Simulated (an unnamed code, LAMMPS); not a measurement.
# What went wrong? glassy 60P2O5-40Li2O (mol %) (162 atoms)

Program: the unnamed code. The cell: 36 P, 24 Li and 102 O.

input.yaml reads:

```yaml
crystal:
  lattice:
    - [12.68089, 0.0, 0.0]
    - [0.0, 12.68089, 0.0]
    - [0.0, 0.0, 12.68089]
  atoms:
    - { symbol: P, position: [0.82367, 0.97954, 0.73738] }
    - { symbol: P, position: [0.33131, 0.90535, 0.45396] }
    - { symbol: P, position: [0.21016, 0.68671, 0.12969] }
    - { symbol: P, position: [0.00902, 0.54249, 0.07488] }
    - { symbol: P, position: [0.26181, 0.68386, 0.36987] }
    - { symbol: P, position: [0.81639, 0.40284, 0.78834] }
    - { symbol: P, position: [0.08619, 0.4119, 0.26704] }
    - { symbol: P, position: [0.05137, 0.0319, 0.81947] }
    - { symbol: P, position: [0.53777, 0.74402, 0.77499] }
    - { symbol: P, position: [0.27186, 0.32972, 0.50047] }
    - { symbol: P, position: [0.09642, 0.75831, 0.71308] }
    - { symbol: P, position: [0.97419, 0.46807, 0.47613] }
    - { symbol: P, position: [0.61469, 0.65482, 0.0904] }
    - { symbol: P, position: [0.80279, 0.15114, 0.10078] }
    - { symbol: P, position: [0.14454, 0.96068, 0.28952] }
    - { symbol: P, position: [0.27544, 0.26075, 0.03992] }
    - { symbol: P, position: [0.34146, 0.18986, 0.68201] }
    - { symbol: P, position: [0.5921, 0.62026, 0.44651] }
    [... 138 atom lines left out ...]
    - { symbol: O, position: [0.71574, 0.43633, 0.04428] }
    - { symbol: O, position: [0.93967, 0.0103, 0.77675] }
    - { symbol: O, position: [0.1129, 0.6427, 0.72392] }
    - { symbol: O, position: [0.81198, 0.35858, 0.90294] }
    - { symbol: O, position: [0.063, 0.98755, 0.92836] }
    - { symbol: O, position: [0.81195, 0.27224, 0.08699] }
kpoints:
  mp_grid: { grid: [1, 1, 1] }
hamiltonian:
  xc: pbe
scf:
  occupations: { method: fixed }
  eigensolver: { kind: { support_functions: { accuracy: medium, spacing: 0.45 } } }
  max_iter: 50
output:
  forces: true
```

On the command line:

```
dft run input.yaml --threads 4 --pin off --max-ram 8192MiB --backend cpu --events-out ev --progress --plain --runs-dir out
```

Numbers of over 12 decimals in the logs are rounded to 6 here.

Output:

```text
Warning: scf.eigensolver.kind.support_functions: disabling space-group detection — the functions' gradient is summed over unrotated k-points, so no spatial operation reduces the k-mesh or symmetrises the density; time reversal is kept, so that k and −k are solved as one point where they differ and the mesh holds both, and exact exchange and, on two spinor components, a DFT+U term hold to it where the run has them: [...]
Warning: basis.ecutwfc = 464 eV, auto-derived: no grid that the accuracy of the support functions lays serves the files at the lower one that their records recommend; a deck with other species or settings can derive another value
settings of this run that can trade accuracy for cost: scf.eigensolver.kind.support_functions [...]
Engine: dft, aarch64-unknown-linux-gnu
Pseudopotentials: kind: paw
Pseudopotential: P, paw, valence charge 5, recommended cutoff 420 eV (normal), P.paw
Pseudopotential: Li, paw, valence charge 3, recommended cutoff 420 eV (normal), Li.paw
Pseudopotential: O, paw, valence charge 6, recommended cutoff 420 eV (normal), O.paw
Functional definition: PBE
  parameter kappa = 0.804
  parameter beta = 0.066725
  exchange = pbe_x(kappa = kappa, mu = beta*pi^2/3)
  correlation = pbe_c(beta = beta)
Crystal: 162 atoms, lattice volume = 2039.150 Å³
Basis set: ecut = 464 eV, 46297 PW (Γ), exchange–correlation on 180×180×180 points (8 copies of the dense FFT grid, shifted against one another)
Bands: 519, of which v1, the nominal top of the filled ones, is band 432 counted from 1 (431 counted from 0)
Symmetry: 1 space group operations
k-points: 1
Non-local potential: P, projectors of the file, l = 0: 2, l = 1: 2, l = 2: 2
Non-local potential: Li, projectors of the file, l = 0: 3, l = 1: 2, l = 2: 1
Non-local potential: O, projectors of the file, l = 0: 2, l = 1: 2, l = 2: 1
PAW form: soft (Blöchl's): semilocal exchange-correlation on the pseudo side does not see the compensation charge
PAW one-centre angular grid: P, 110 points (default); XC on 64 Gauss nodes
PAW one-centre angular grid: Li, 110 points (default); XC on 64 Gauss nodes
PAW one-centre angular grid: O, 110 points (default); XC on 64 Gauss nodes
Initial density: superposition of atomic densities (chi_scale 0.1, normalization cell, long waves kept (reshape's long-wave potential 0.81 eV rms))
Initial wavefunctions: pseudopotential atomic-orbital guess
Functional: x = pbe(κ = 0.804, μ = 0.219515), c = pbe(β = 0.066725)
SCF iter   1: F=—  HF=-89545.770448 eV  |F-HF|=—  |Δ(HF+E_count)|=         —  Δρ=1.12e-1  dr2=2.38e2  ethr=1.00e-1
preconditioner: auto → Resta (q_TF=auto, 2.364 Å⁻¹)  ε∞=9.1  [insulator: Δε(μ)=2.225 eV  Ē_g=16.446 eV  n_scr=460 (ndim 8)  ℏωp=23.5 eV  f_vac=0.057  ε∞_Penn≈3.0]
SCF iter   2: F=—  HF=-89713.414583 eV  |F-HF|=—  |Δ(HF+E_count)|=    1.68e2  Δρ=5.37e-2  dr2=5.30e1  ethr=2.75e-2
SCF iter   3: F=—  HF=-89709.540182 eV  |F-HF|=—  |Δ(HF+E_count)|=    3.87e0  Δρ=1.85e-2  dr2=1.53e1  ethr=6.14e-3  κ⁻¹=1.0e0(r=1)
SCF iter   4: F=—  HF=-89707.801882 eV  |F-HF|=—  |Δ(HF+E_count)|=    1.74e0  Δρ=1.25e-2  dr2=4.99e0  ethr=1.77e-3  κ⁻¹=2.2e-1(r=2)
SCF iter   5: F=—  HF=-89706.969146 eV  |F-HF|=—  |Δ(HF+E_count)|=   8.33e-1  Δρ=3.65e-3  dr2=1.07e0  ethr=5.77e-4  κ⁻¹=1.6e-2(r=3)
SCF iter   6: F=—  HF=-89706.848004 eV  |F-HF|=—  |Δ(HF+E_count)|=   1.21e-1  Δρ=1.74e-3  dr2=1.24e-1  ethr=1.23e-4  κ⁻¹=1.1e-3(r=4)
SCF iter   7: F=—  HF=-89706.961883 eV  |F-HF|=—  |Δ(HF+E_count)|=   1.14e-1  Δρ=8.09e-4  dr2=3.05e-2  ethr=1.43e-5  κ⁻¹=6.5e-4(r=5)
SCF iter   8: F=—  HF=-89706.987621 eV  |F-HF|=—  |Δ(HF+E_count)|=   2.57e-2  Δρ=3.52e-4  dr2=6.46e-3  ethr=3.53e-6  κ⁻¹=6.6e-5(r=6)
SCF iter   9: F=—  HF=-89707.001283 eV  |F-HF|=—  |Δ(HF+E_count)|=   1.37e-2  Δρ=1.84e-4  dr2=1.31e-3  ethr=7.48e-7  κ⁻¹=1.7e-5(r=7)
SCF iter  10: F=—  HF=-89707.010034 eV  |F-HF|=—  |Δ(HF+E_count)|=   8.75e-3  Δρ=8.62e-5  dr2=3.22e-4  ethr=1.52e-7  κ⁻¹=2.4e-5(r=7)
SCF iter  11: F=—  HF=-89707.016446 eV  |F-HF|=—  |Δ(HF+E_count)|=   6.41e-3  Δρ=3.39e-5  dr2=5.18e-5  ethr=3.73e-8  κ⁻¹=7.6e-6(r=7)
SCF iter  12: F=—  HF=-89707.021333 eV  |F-HF|=—  |Δ(HF+E_count)|=   4.89e-3  Δρ=1.92e-5  dr2=1.34e-5  ethr=6.00e-9  κ⁻¹=1.6e-5(r=7)
SCF iter  13: F=—  HF=-89707.025229 eV  |F-HF|=—  |Δ(HF+E_count)|=   3.90e-3  Δρ=9.80e-6  dr2=3.70e-6  ethr=1.55e-9  κ⁻¹=4.2e-5(r=7)
SCF iter  14: F=-89707.025229 eV  HF=-89707.025230 eV  |F-HF|=1.63e-7  |Δ(HF+E_count)|=   1.35e-7  Δρ=4.05e-6  dr2=8.14e-7  ethr=4.28e-10
SCF 1 converged in 14 iterations: F = -89707.081476 eV  dr2 = 8.14e-7
[...]
SCF converged after 14 iterations
Stability not checked: this state was not tested for a lower state beside it, because the mixer in use, unlike msr1, does not test its closes by its own steps (another_mixer; see scf.mixing.algorithm and scf.lower_state_search)
Free energy (F): -89707.081476 eV
Harris-Foulkes:  -89707.081476 eV  (|F-HF|=1.63e-7)
Internal energy: -89707.081476 eV  (E = F + TS)
E sigma→0 (E₀):  -89707.081476 eV
Fermi energy:    4.420826 eV
--- Per-component energies (eV) ---
  E_band       = -6392.304603
  E_kinetic    = 23531.051693
  E_local      = -61237.445287  (includes V_loc(G=0)·N_el)
  E_nonlocal   = 3160.468996
  E_softening  = -43.150604  (part of E_nonlocal)
  E_grid_corr  = -265.032570  (part of E_nonlocal)
  E_hartree    = 22396.806052
  E_xc         = -10743.404488
  E_vxc        = -13084.706750  (∫ρ·V_xc dr)
  E_paw        = -36480.990380  (= ΣΔE_a)
  E_vpaw       = -3555.403002  (= ΣTr[D̂ρ^β])
  E_aug_tail   = 0.137471  (compensation charges beyond the density's cutoff)
  E_ewald      = -30333.649287
  E_smearing   = -0.000000  (= −TS)
  E_closure    = 0.000000  (closes the sum)
  E_support_correction = -0.056247  (second-order, or where that is not computed along the SCF)
  E_support_correction_error = 5.6e-3  (of E_support_correction; not in F)
  Σ components = -89707.081476   (vs F -89707.081476, Δ=0.00e0)
--- Forces (eV/Å), atoms counted from 1 ---
  atom   1  P     -2.95924678     2.02407019    -0.96770706
  atom   2  P     -0.94230839     1.40842779    -0.36537996
  atom   3  P     -0.18606595     0.41979819    -3.47318457
  atom   4  P      3.92962918    -2.43286546    -1.10704592
  atom   5  P     -3.83862497    -1.46778595     1.03390365
  atom   6  P     -0.10024516     4.44877613    -0.23938964
  atom   7  P      3.24835065    -1.20741393    -1.97422724
  atom   8  P      0.03949542    -0.67018452     2.02166990
  atom   9  P     -1.55393953     1.09671647     1.45034794
  atom  10  P     -5.57829788    -0.81734861     1.32618401
  atom  11  P     -1.39248031     1.75600939     2.81335958
  atom  12  P     -0.94150013     0.74100458    -0.94764605
  atom  13  P     -2.78504965    -0.74076541     2.08926143
  atom  14  P      0.27175136    -2.69928279    -1.99761673
[...]
atom 161  O     -4.94862355    -4.85726232    -4.55717304
  atom 162  O      5.85087256     3.89961655    -2.11494381
  max |Σ_I F_I| component: 5.80e1 eV/Å
--- Band table (eV) ---
  k-point 0: bands = ["-42.5184", "-42.0332", "-41.8933", "-41.7166", [... 428 levels ...], "5.5634", "6.2785", "6.7669", "6.9706", "7.1581", "7.4795", "7.6281", "7.6826", "7.9808", "8.0171", "8.2155", "8.2613"]
  guard bands above this table: 75 of the run's 519 bands (output.publish_guard_bands: true publishes all)
settings of this run that can trade accuracy for cost: scf.eigensolver.kind.support_functions [...]
```

Run time: 97 s. Hardware: 4 threads of Arm Neoverse V1, shared host; peak memory 2.7 GiB; 6.4 min of CPU time.

Against a sound run (Kohn-Sham DFT, PBE, PAW (set soft_2), plane waves):

- r.m.s. difference of force components: 3432 meV/Å
- longest difference of force vectors: 10880 meV/Å
- force difference over r.m.s. force: 289.4 %
- energy difference: 2206 meV/atom

Q: Name the fault and the fix.

A grid far too coarse: support_functions.spacing = 0.45.

The fix is to leave the spacing at the level's default.

The run converged all the same, so the exit status doesn't show the fault.

[Logs are printed without paths, hosts, clocks, repeated set-up lines and the standing remarks that a program may print on its own settings, such as how far it seeks lower states.]

[Hosts, paths, dates, database ids (printed as entryN), source tags and the programs' standing remarks are cut or masked in the printed files.]
